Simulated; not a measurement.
# What GeH2 (model cell, started as CdI2 type) distorts into, part 2 of 3

Aim: this structure of GeH2 (model cell, started as CdI2 type) is to be tested for unstable modes, and one is followed downhill.

DFT PBEsol, scalar-relativistic, plane waves, PAW.

So far, highest frequency on the path or at a solved wavevector (cm⁻¹): step 2 (response at finite wavevector) 937. Also lowest frequency on the path (cm⁻¹): step 2 -731.

The structure was built from a prototype and need not be the compound's stable phase.

## Step 3: The mode frozen in, largest atomic shift 0 Å

The mode followed lies at Γ with frequency 523.5i cm⁻¹ and is 2-fold degenerate, one of the unstable modes though not the softest. At small amplitude the distorted cell has space group no. 8 by a symmetry search on the positions. The undistorted cell that holds it gives the zero of energy on the same k mesh.

File input.yaml:

```yaml
crystal:
  lattice:
    - [3.2636993612, 0.0, 0.0]
    - [-1.6318496806, 2.8264465571, 0.0]
    - [0.0, 0.0, 2.887496109]
  atoms:
    - { symbol: Ge, position: [0.0, 0.0, 0.0] }
    - { symbol: H, position: [0.3333333333, 0.6666666667, 0.2221277422] }
    - { symbol: H, position: [0.6666666667, 0.3333333333, 0.7778722578] }
kpoints:
  mp_grid: { grid: [12, 12, 16] }
hamiltonian:
  xc: pbesol
scf:
  occupations: { method: methfessel_paxton, width: 0.15 }
output:
  forces: true
  stress: true
  eigenvalues: true
```

The run is started by

```sh
$ dft run input.yaml --threads 4 --pin off --max-ram 7168MiB --backend cpu --events-out ev --progress --plain --runs-dir out
```

Numbers of over 12 decimals in the logs are rounded to 6 here.

Log:

```text
[...]
Crystal: 3 atoms, lattice volume = 26.636 Å³
Basis set: ecut = 420 eV, 525 PW (Γ), exchange–correlation on 48×48×40 points (8 copies of the dense FFT grid, shifted against one another)
Bands: 12, of which v1, the nominal top of the filled ones, is band 8 counted from 1 (7 counted from 0)
Symmetry: 12 space group operations
[...]
k-points: 255 of 2304
[...]
--- Band table (eV; the first three rows and the last of 255) ---
  k-point 0: bands = [... 4 lower, -16.6353, -5.3447, 8.0037, 12.1043, 12.1043, 12.1877, 15.1905, 16.3476]
  k-point 1: bands = [... 4 lower, -16.6368, -5.2817, 7.7576, 12.1627, 12.1627, 12.2219, 14.3098, 17.2980]
  k-point 2: bands = [... 4 lower, -16.6410, -5.0936, 7.0437, 12.3125, 12.3350, 12.3350, 13.5287, 17.4823]
  k-point 254: bands = [... 4 lower, -16.5961, 2.9055, 3.4293, 3.4293, 6.1384, 9.8960, 9.8960, 21.1262]
[key lines of the parts left out:]
SCF converged after 5 iterations
Free energy (F): -4283.289936 eV
Fermi energy:    7.957001 eV
P = ⅓ Tr σ = 0.0002 GPa (0.002 kbar)
```

The job ended after 0.89 s (4 threads of Arm Neoverse V2, shared host; peak memory 0.36 GiB; 3 s of CPU time).

This step gave:

```
pressure                         : 1.87e-4 GPa
energy from the undistorted cell : 0 meV/atom
```

The run ends at a pressure of 0.00 GPa.

## Step 4: The mode frozen in, largest atomic shift 0.32 Å

The atoms are moved along the unstable eigenvector, the largest shift by 0.32 Å, with the cell fixed.

input.yaml, the sections that differ from step 3:

```yaml
crystal:
  lattice:
    - [3.2636993612, 0.0, 0.0]
    - [-1.6318496806, 2.8264465571, 0.0]
    - [0.0, 0.0, 2.887496109]
  atoms:
    - { symbol: Ge, position: [0.0031425608, 0.0015712804, 0.0] }
    - { symbol: H, position: [0.2201169701, 0.6100584851, 0.2221277422] }
    - { symbol: H, position: [0.5534503035, 0.2767251517, 0.7778722578] }
# kpoints, hamiltonian, scf, output: as in step 3
```

Log:

```text
[...]
Crystal: 3 atoms, lattice volume = 26.636 Å³
Basis set: ecut = 420 eV, 525 PW (Γ), exchange–correlation on 48×48×40 points (8 copies of the dense FFT grid, shifted against one another)
Bands: 12, of which v1, the nominal top of the filled ones, is band 8 counted from 1 (7 counted from 0)
Symmetry: 2 space group operations
[...]
k-points: 632 of 2304 (time reversal used)
[...]
--- Band table (eV; the first three rows and the last of 632) ---
  k-point 0: bands = [... 4 lower, -16.5791, -5.4495, 7.6585, 11.1159, 11.9859, 13.4421, 15.1350, 16.3426]
  k-point 1: bands = [... 4 lower, -16.5806, -5.3867, 7.4353, 11.1542, 12.0444, 13.4183, 14.3341, 17.4749]
  k-point 2: bands = [... 4 lower, -16.5847, -5.1990, 6.7755, 11.2695, 12.2170, 13.1201, 13.9557, 17.6599]
  k-point 631: bands = [... 4 lower, -16.5420, 0.7974, 2.6516, 4.7302, 7.4304, 11.5170, 13.1659, 15.2324]
[key lines of the parts left out:]
SCF converged after 5 iterations
Free energy (F): -4283.329702 eV
Fermi energy:    7.966591 eV
P = ⅓ Tr σ = 4.1001 GPa (41.001 kbar)
```

The job ended after 3.1 s (4 threads; peak memory 0.53 GiB).

Numbers from this step:

- pressure: 4.100 GPa
- energy from the undistorted cell: -13.23 meV/atom

The energy, extrapolated to zero smearing, is -13.23 meV/atom against the undistorted cell.

The run ends at a pressure of 4.10 GPa, with forces up to 0.34 eV/Å.

## Step 5: Energy along the mode, all amplitudes (two of the runs are shown above)

An imaginary frequency means negative curvature, so the energy should fall and then rise again as anharmonic terms take over.

This step gave:

| Item | Value |
| --- | --- |
| depth at the lowest point sampled | 13.23 meV/atom |
| largest atomic shift at that point | 0.32 Å |

Energy from the parent against largest atomic shift:

```
largest atomic shift (Å)  energy from the parent (meV/atom)
                   0.000                                  0
                   0.040                             -0.547
                   0.080                              -2.10
                   0.140                               -5.8
                   0.220                              -11.3
                   0.320                              -13.2
                   0.450                               9.22
```

Displacement at unit largest shift by atom:

```
atom   x (Å)   y (Å)  z (Å)   size
 Ge1   0.024   0.014  0.000  0.028
  H2  -0.866  -0.500  0.000  1.000
  H3  -0.866  -0.500  0.000  1.000
```

The lowest of the steps tried is at 0.32 Å, 13.2 meV/atom below the parent; the bottom of the well need not coincide with a step.

## Step 6: Relaxing from the distorted cell

Starting from the lowest point found, all atoms and the cell are let go, so that strain and other modes of the same symmetry can join in.

input.yaml, as its differences from that of step 4:

```diff
@@ -19 +19,6 @@
   eigenvalues: true
+relax:
+  adjacent_minimum: "off"
+  f_tol: 0.002
+  max_steps: 120
+  cell: { stress_tol: 0.03 }
```

Log:

```text
[...]
Crystal: 3 atoms, lattice volume = 26.636 Å³
Basis set: ecut = 420 eV, 525 PW (Γ), exchange–correlation on 48×48×40 points (8 copies of the dense FFT grid, shifted against one another)
Bands: 12, of which v1, the nominal top of the filled ones, is band 8 counted from 1 (7 counted from 0)
Symmetry: 2 space group operations
[...]
k-points: 632 of 2304 (time reversal used)
[...]
SCF iter   1: F=—  HF=-4283.330666 eV  |F-HF|=—  |Δ(HF+E_count)|=         —  Δρ=4.21e-3  dr2=2.54e-3  ethr=1.77e-3  ⟨swp⟩=4.9  Hψ=38318  notcnv=0
[...]
SCF iter   5: F=-4283.329702 eV  HF=-4283.329702 eV  |F-HF|=5.16e-8  |Δ(HF+E_count)|=   1.73e-7  S|Δr|=    0.00e0  Δρ=1.81e-5  dr2=3.88e-8  ethr=6.25e-10  ⟨swp⟩=5.2  Hψ=35487  notcnv=0
SCF 1 converged in 5 iterations: F = -4283.329702 eV  dr2 = 3.88e-8
[...]
relax step   1: F+E_penalty+E_count = -4283.32970247 eV  Δ(F+E_penalty+E_count) = +0.000e0 eV  max|allowed force component| = 2.623e-1 eV/Å  Δτ_max = 0.0000 Å  P = +4.100 GPa  Ω = 26.636 Å³  (5 SCF iters, dr2 threshold 1.00e-7 eV, accepted)
Crystal: 3 atoms, lattice volume = 28.480 Å³
Basis set: ecut = 420 eV, 573 PW (Γ), exchange–correlation on 48×48×40 points (8 copies of the dense FFT grid, shifted against one another)
[...]
SCF iter   5: F=-4283.391503 eV  HF=-4283.391503 eV  |F-HF|=5.85e-9  |Δ(HF+E_count)|=   1.03e-6  S|Δr|=    0.00e0  Δρ=2.72e-5  dr2=1.33e-7  ethr=1.87e-9  ⟨swp⟩=3.3  Hψ=31366  notcnv=0
the search or the solves at the SCF's close seem to have found levels that the self-consistency loop had missed (the run counts 1). By its estimate they hold under 1e-12 electrons; where the run keeps them, the occupations were computed again with them
SCF 2 converged in 5 iterations: F = -4283.391503 eV  dr2 = 1.33e-7
relax step   2: F+E_penalty+E_count = -4283.39150282 eV  Δ(F+E_penalty+E_count) = -6.180e-2 eV  max|allowed force component| = 2.294e-1 eV/Å  Δτ_max = 0.0859 Å  P = -0.761 GPa  Ω = 28.480 Å³  energy of the carried Pulay correction = -1.700e-3 eV  (5 SCF iters, dr2 threshold 3.00e-7 eV, accepted)
Crystal: 3 atoms, lattice volume = 29.206 Å³
Basis set: ecut = 420 eV, 569 PW (Γ), exchange–correlation on 48×48×40 points (8 copies of the dense FFT grid, shifted against one another)
[...]
SCF iter   6: F=-4283.437182 eV  HF=-4283.437182 eV  |F-HF|=3.76e-10  |Δ(HF+E_count)|=   6.69e-8  S|Δr|=    0.00e0  Δρ=5.93e-6  dr2=7.15e-9  ethr=1.87e-9  ⟨swp⟩=5.0  Hψ=33454  notcnv=0
SCF 3 converged in 6 iterations: F = -4283.437182 eV  dr2 = 7.15e-9
relax step   3: F+E_penalty+E_count = -4283.43718223 eV  Δ(F+E_penalty+E_count) = -4.568e-2 eV  max|allowed force component| = 3.833e-1 eV/Å  Δτ_max = 0.1211 Å  P = -1.895 GPa  Ω = 29.206 Å³  energy of the carried Pulay correction = -2.339e-3 eV  (6 SCF iters, dr2 threshold 3.00e-7 eV, accepted)
[... from here on, the SCF cycles and remarks between the steps are left out ...]
relax step   4: F+E_penalty+E_count = -4283.47360016 eV  Δ(F+E_penalty+E_count) = -3.642e-2 eV  max|allowed force component| = 4.100e-1 eV/Å  Δτ_max = 0.0495 Å  P = -1.292 GPa  Ω = 29.388 Å³  energy of the carried Pulay correction = -2.496e-3 eV  (5 SCF iters, dr2 threshold 3.00e-7 eV, accepted)
relax step   5: F+E_penalty+E_count = -4283.51985082 eV  Δ(F+E_penalty+E_count) = -4.625e-2 eV  max|allowed force component| = 1.550e-1 eV/Å  Δτ_max = 0.1072 Å  P = -0.836 GPa  Ω = 30.490 Å³  energy of the carried Pulay correction = -3.429e-3 eV  (6 SCF iters, dr2 threshold 3.00e-7 eV, accepted)
relax step   6: F+E_penalty+E_count = -4283.55298735 eV  Δ(F+E_penalty+E_count) = -3.314e-2 eV  max|allowed force component| = 4.010e-1 eV/Å  Δτ_max = 0.1777 Å  P = +0.107 GPa  Ω = 31.204 Å³  energy of the carried Pulay correction = -4.014e-3 eV  (5 SCF iters, dr2 threshold 3.00e-7 eV, accepted)
relax step   7: F+E_penalty+E_count = -4283.58197420 eV  Δ(F+E_penalty+E_count) = -2.899e-2 eV  max|allowed force component| = 2.294e-1 eV/Å  Δτ_max = 0.1954 Å  P = -1.661 GPa  Ω = 31.262 Å³  energy of the carried Pulay correction = -4.062e-3 eV  (6 SCF iters, dr2 threshold 3.00e-7 eV, accepted)
relax step   8: F+E_penalty+E_count = -4283.58843665 eV  Δ(F+E_penalty+E_count) = -6.462e-3 eV  max|allowed force component| = 1.428e-1 eV/Å  Δτ_max = 0.0387 Å  P = +0.683 GPa  Ω = 30.614 Å³  energy of the carried Pulay correction = -3.532e-3 eV  (5 SCF iters, dr2 threshold 3.00e-7 eV, accepted)
relax step   9: F+E_penalty+E_count = -4283.59079088 eV  Δ(F+E_penalty+E_count) = -2.354e-3 eV  max|allowed force component| = 5.359e-2 eV/Å  Δτ_max = 0.0321 Å  P = +1.164 GPa  Ω = 30.448 Å³  energy of the carried Pulay correction = -3.394e-3 eV  (5 SCF iters, dr2 threshold 3.00e-7 eV, accepted)
relax step  10: F+E_penalty+E_count = -4283.59296197 eV  Δ(F+E_penalty+E_count) = -2.171e-3 eV  max|allowed force component| = 7.546e-2 eV/Å  Δτ_max = 0.0151 Å  P = -0.395 GPa  Ω = 30.985 Å³  energy of the carried Pulay correction = -3.837e-3 eV  (5 SCF iters, dr2 threshold 3.00e-7 eV, accepted)
relax step  11: F+E_penalty+E_count = -4283.59371660 eV  Δ(F+E_penalty+E_count) = -7.546e-4 eV  max|allowed force component| = 4.129e-2 eV/Å  Δτ_max = 0.0177 Å  P = -0.474 GPa  Ω = 30.917 Å³  energy of the carried Pulay correction = -3.781e-3 eV  (4 SCF iters, dr2 threshold 3.00e-7 eV, accepted)
relax step  12: F+E_penalty+E_count = -4283.59458089 eV  Δ(F+E_penalty+E_count) = -8.643e-4 eV  max|allowed force component| = 1.452e-2 eV/Å  Δτ_max = 0.0144 Å  P = +0.055 GPa  Ω = 30.664 Å³  energy of the carried Pulay correction = -3.573e-3 eV  (4 SCF iters, dr2 threshold 3.00e-7 eV, accepted)
relax step  13: F+E_penalty+E_count = -4283.59463494 eV  Δ(F+E_penalty+E_count) = -5.404e-5 eV  max|allowed force component| = 6.339e-3 eV/Å  Δτ_max = 0.0115 Å  P = -0.040 GPa  Ω = 30.644 Å³  energy of the carried Pulay correction = -3.557e-3 eV  (4 SCF iters, dr2 threshold 2.79e-7 eV, accepted)
relax step  14: F+E_penalty+E_count = -4283.59468708 eV  Δ(F+E_penalty+E_count) = -5.215e-5 eV  max|allowed force component| = 2.687e-3 eV/Å  Δτ_max = 0.0045 Å  P = -0.003 GPa  Ω = 30.615 Å³  energy of the carried Pulay correction = -3.533e-3 eV  (3 SCF iters, dr2 threshold 7.77e-8 eV, accepted)
relax step  15: F+E_penalty+E_count = -4283.59468799 eV  Δ(F+E_penalty+E_count) = -9.079e-7 eV  max|allowed force component| = 1.407e-3 eV/Å  Δτ_max = 0.0007 Å  P = +0.006 GPa  Ω = 30.623 Å³  energy of the carried Pulay correction = -3.539e-3 eV  (3 SCF iters, dr2 threshold 7.96e-9 eV, accepted)
relax step  16: F+E_penalty+E_count = -4283.67786380 eV  Δ(F+E_penalty+E_count) = -8.318e-2 eV  max|allowed force component| = 2.914e-2 eV/Å  Δτ_max = 0.0000 Å  P = +2.971 GPa  Ω = 30.623 Å³  stress off target by 7.51e0 GPa  SCF on the basis re-selected at this cell (its energy is not comparable with the rows above)  (8 SCF iters)
relax step  17: F+E_penalty+E_count = -4283.72300530 eV  Δ(F+E_penalty+E_count) = -4.514e-2 eV  max|allowed force component| = 2.957e-2 eV/Å  Δτ_max = 0.0264 Å  P = +1.901 GPa  Ω = 31.571 Å³  energy of the carried Pulay correction = -7.363e-4 eV  (5 SCF iters, dr2 threshold 3.00e-7 eV, accepted)
relax step  18: F+E_penalty+E_count = -4283.74979462 eV  Δ(F+E_penalty+E_count) = -2.679e-2 eV  max|allowed force component| = 4.284e-2 eV/Å  Δτ_max = 0.0207 Å  P = +1.083 GPa  Ω = 32.546 Å³  energy of the carried Pulay correction = -1.656e-3 eV  (5 SCF iters, dr2 threshold 3.00e-7 eV, accepted)
relax step  19: F+E_penalty+E_count = -4283.76217838 eV  Δ(F+E_penalty+E_count) = -1.238e-2 eV  max|allowed force component| = 5.568e-2 eV/Å  Δτ_max = 0.0326 Å  P = -0.013 GPa  Ω = 33.633 Å³  energy of the carried Pulay correction = -2.915e-3 eV  (5 SCF iters, dr2 threshold 3.00e-7 eV, accepted)
relax step  20: F+E_penalty+E_count = -4283.76392390 eV  Δ(F+E_penalty+E_count) = -1.746e-3 eV  max|allowed force component| = 7.518e-3 eV/Å  Δτ_max = 0.0212 Å  P = +0.086 GPa  Ω = 33.946 Å³  energy of the carried Pulay correction = -3.283e-3 eV  (5 SCF iters, dr2 threshold 3.00e-7 eV, accepted)
relax step  21: F+E_penalty+E_count = -4283.76397249 eV  Δ(F+E_penalty+E_count) = -4.858e-5 eV  max|allowed force component| = 2.910e-3 eV/Å  Δτ_max = 0.0063 Å  P = -0.054 GPa  Ω = 33.943 Å³  energy of the carried Pulay correction = -3.284e-3 eV  (4 SCF iters, dr2 threshold 9.43e-8 eV, accepted)
relax step  22: F+E_penalty+E_count = -4283.76400821 eV  Δ(F+E_penalty+E_count) = -3.572e-5 eV  max|allowed force component| = 1.742e-3 eV/Å  Δτ_max = 0.0015 Å  P = -0.021 GPa  Ω = 33.925 Å³  energy of the carried Pulay correction = -3.258e-3 eV  (3 SCF iters, dr2 threshold 2.87e-8 eV, accepted)
relax step  23: F+E_penalty+E_count = -4283.76403538 eV  Δ(F+E_penalty+E_count) = -2.718e-5 eV  max|allowed force component| = 1.199e-3 eV/Å  Δτ_max = 0.0017 Å  P = +0.001 GPa  Ω = 33.908 Å³  energy of the carried Pulay correction = -3.234e-3 eV  (4 SCF iters, dr2 threshold 4.10e-9 eV, accepted)
relax step  24: F+E_penalty+E_count = -4283.77185248 eV  Δ(F+E_penalty+E_count) = -7.817e-3 eV  max|allowed force component| = 4.999e-3 eV/Å  Δτ_max = 0.0000 Å  P = +0.174 GPa  Ω = 33.908 Å³  stress off target by 6.27e-1 GPa  SCF on the basis re-selected at this cell (its energy is not comparable with the rows above)  (8 SCF iters)
relax step  25: F+E_penalty+E_count = -4283.77299070 eV  Δ(F+E_penalty+E_count) = -1.138e-3 eV  max|allowed force component| = 6.199e-3 eV/Å  Δτ_max = 0.0146 Å  P = +0.055 GPa  Ω = 34.212 Å³  energy of the carried Pulay correction = -2.217e-4 eV  (4 SCF iters, dr2 threshold 3.00e-7 eV, accepted)
relax step  26: F+E_penalty+E_count = -4283.77256862 eV  Δ(F+E_penalty+E_count) = +4.221e-4 eV  max|allowed force component| = 1.084e-1 eV/Å  Δτ_max = 0.0095 Å  P = +0.217 GPa  Ω = 34.368 Å³  energy of the carried Pulay correction = -3.359e-4 eV  (5 SCF iters, dr2 threshold 1.22e-7 eV, rejected (line search))
relax step  27: F+E_penalty+E_count = -4283.77309862 eV  Δ(F+E_penalty+E_count) = -1.079e-4 eV  max|allowed force component| = 1.323e-3 eV/Å  Δτ_max = 0.0037 Å  P = +0.043 GPa  Ω = 34.311 Å³  energy of the carried Pulay correction = -2.946e-4 eV  (7 SCF iters, accepted)
relax step  28: F+E_penalty+E_count = -4283.77310058 eV  Δ(F+E_penalty+E_count) = -1.952e-6 eV  max|allowed force component| = 1.384e-3 eV/Å  Δτ_max = 0.0066 Å  P = +0.006 GPa  Ω = 34.441 Å³  energy of the carried Pulay correction = -3.940e-4 eV  (4 SCF iters, dr2 threshold 5.46e-8 eV, accepted)
[...]
SCF iter   7: F=-4283.773535 eV  HF=-4283.773535 eV  |F-HF|=8.19e-12  |Δ(HF+E_count)|=  1.42e-10  S|Δr|=    0.00e0  Δρ=1.13e-7  dr2=2.86e-12  ethr=1.00e-12  ⟨swp⟩=5.0  Hψ=27246  notcnv=0
SCF 29 converged in 7 iterations: F = -4283.773535 eV  dr2 = 2.86e-12
relax step  29: F+E_penalty+E_count = -4283.77353492 eV  Δ(F+E_penalty+E_count) = -4.343e-4 eV  max|allowed force component| = 1.271e-3 eV/Å  Δτ_max = 0.0000 Å  P = +0.002 GPa  Ω = 34.441 Å³  stress off target by 2.69e-2 GPa  SCF on the basis re-selected at this cell (its energy is not comparable with the rows above)  (7 SCF iters)
[...]
SCF converged after 7 iterations
[...]
Free energy (F): -4283.773535 eV
[...]
Internal energy: -4283.773473 eV  (E = F + TS)
E sigma→0 (E₀):  -4283.773519 eV
Entropy (-TS):   -0.000062 eV (-0.021 meV/atom)
Fermi energy:    4.925927 eV
Step filling:    the computed levels leave a gap of 0.0087 eV = 0.1 smearing widths at the electron count; against every level under it full and every level over it empty, smearing changes F+E_penalty+E_count by -0.127 meV and its σ→0 estimate by -0.112 meV
[...]
--- Forces (eV/Å), atoms counted from 1 ---
  atom   1  Ge    -0.00127088    -0.00073374     0.00007239
  atom   2  H      0.00052245     0.00030164     0.00015513
  atom   3  H      0.00074828     0.00043202    -0.00022745
  max |Σ_I F_I| component: 1.51e-7 eV/Å
--- Stress (GPa, compression-positive) ---
        0.017391       0.010454       0.010775
        0.010454       0.005320       0.006221
        0.010775       0.006221      -0.017639
  P = ⅓ Tr σ = 0.0017 GPa (0.017 kbar)
--- Band table (eV; the first three rows and the last of 632) ---
  k-point 0: bands = [... 4 lower, -19.3618, -7.1964, 1.6258, 6.2728, 6.6699, 7.1772, 13.5517, 14.6110]
  k-point 1: bands = [... 4 lower, -19.3660, -7.1114, 1.6314, 6.3668, 6.7451, 7.2407, 13.4853, 14.1224]
  k-point 2: bands = [... 4 lower, -19.3779, -6.8573, 1.6563, 6.5541, 6.9679, 7.4659, 11.9381, 14.0273]
  k-point 631: bands = [... 4 lower, -19.3463, -3.2144, 0.9148, 2.5769, 9.3318, 9.6429, 10.3287, 14.6326]
--- Relaxed structure (26 steps of the walk, 25 accepted, 3 SCFs on fresh bases) ---
  F+E_penalty+E_count = -4283.77353492 eV   max|allowed force component| = 1.271e-3 eV/Å   (the final SCF, on the basis selected at the relaxed cell)
  cell:  # Å, volume = 34.4414 Å³
    - [4.356178, 0.531466, 0.502503]
    - [-1.717826, 2.975362, 0.0]
    - [0.444580, 0.256678, 2.546293]
  atoms:
    - { symbol: Ge, position: [0.157167, 0.078583, 0.050604] }
    - { symbol: H, position: [0.055420, 0.527710, 0.101207] }
    - { symbol: H, position: [0.564123, 0.282062, 0.848189] }
```

Wall time 2.4 min (4 threads); peak memory 0.64 GiB.

(Continued in part 3 of 3.)

[Logs are printed without paths, hosts, clocks, repeated set-up lines and the standing remarks that a program may print on its own settings, such as how far it seeks lower states.]

[Hosts, paths, dates, database ids (printed as entryN), source tags and the programs' standing remarks are cut or masked in the printed files.]
